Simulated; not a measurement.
# Calculated records

**1T-ZrS2 zigzag nanoribbon, bare edges, Se on S sites (64 atoms): support functions against a reference**

The cell holds 64 atoms: 24 Zr, 35 S and 5 Se. Cell: a = 29.280 Å, b = 17.396 Å, c = 12.920 Å, α = 90.0°, β = 90.0°, γ = 90.0°. It derives from ZrS2 (1T-ZrS2) and ZrSe2. 1T-ZrS2 (a = 3.66 A), rectangular cell with x along the zigzag direction; strip 8 A wide, 8 periods, 10 A of vacuum, 5 of 40 S replaced by Se at random; not relaxed, displaced by a Gaussian of 0.02 A. Vacuum lies along b and c. The structure's axis is a.

| Quantity | Value |
| --- | --- |
| method | Kohn-Sham DFT, PBE, PAW (set soft_2, large core), plane waves (and 2 further levels or steps) |
| program | unnamed code |
| settings of one run | cutoff 420 eV, 1×1×1 k-mesh, Fermi-Dirac occupations, smearing width 0.025 eV |
| cost | 4 runs, 9.4 min in all on 8 threads of Arm Neoverse V2, shared host (the runs of this entry) |
| notes | One k-point samples the zone, so gaps and level spacings can miss the band edges. The program’s warnings: datasets by core and xc potential rough in thin density. 10 levels are partly filled, by over 2 % (at Γ alone): at this level the cell shows no clear gap. Levels of broken or missing bonds inside a gap of the host would look the same. The geometry was built by rule, was displaced at random and isn’t relaxed at this level: its force components are 0.89 eV/Å r.m.s. Beside vacuum, support functions can miss their usual error bounds without a warning. The main run has no spin polarisation, so any moments at edges, vacancies or dangling bonds can’t form in it. Only the Γ point is sampled, in a cell whose periodic width is 29 Å. |
| free energy per atom | -2264.6626 eV/atom |
| r.m.s. force component | 0.8913 eV/Å |
| wall time of the 3 DFT runs | 9.4 min |

Against plane waves at 420 eV, the forces differ by 0.33 meV/Å (0.037 %) with support functions medium. At 64 atoms the fastest of the runs at a preset level, support functions low, takes roughly 3.3 times the time of plane waves (whose run also made extra analyses, so the like-for-like ratio is larger), in 26 SCF cycles against 20.

[Hosts, paths, dates, database ids (printed as entryN), source tags and the programs' standing remarks are cut or masked in the printed files.]
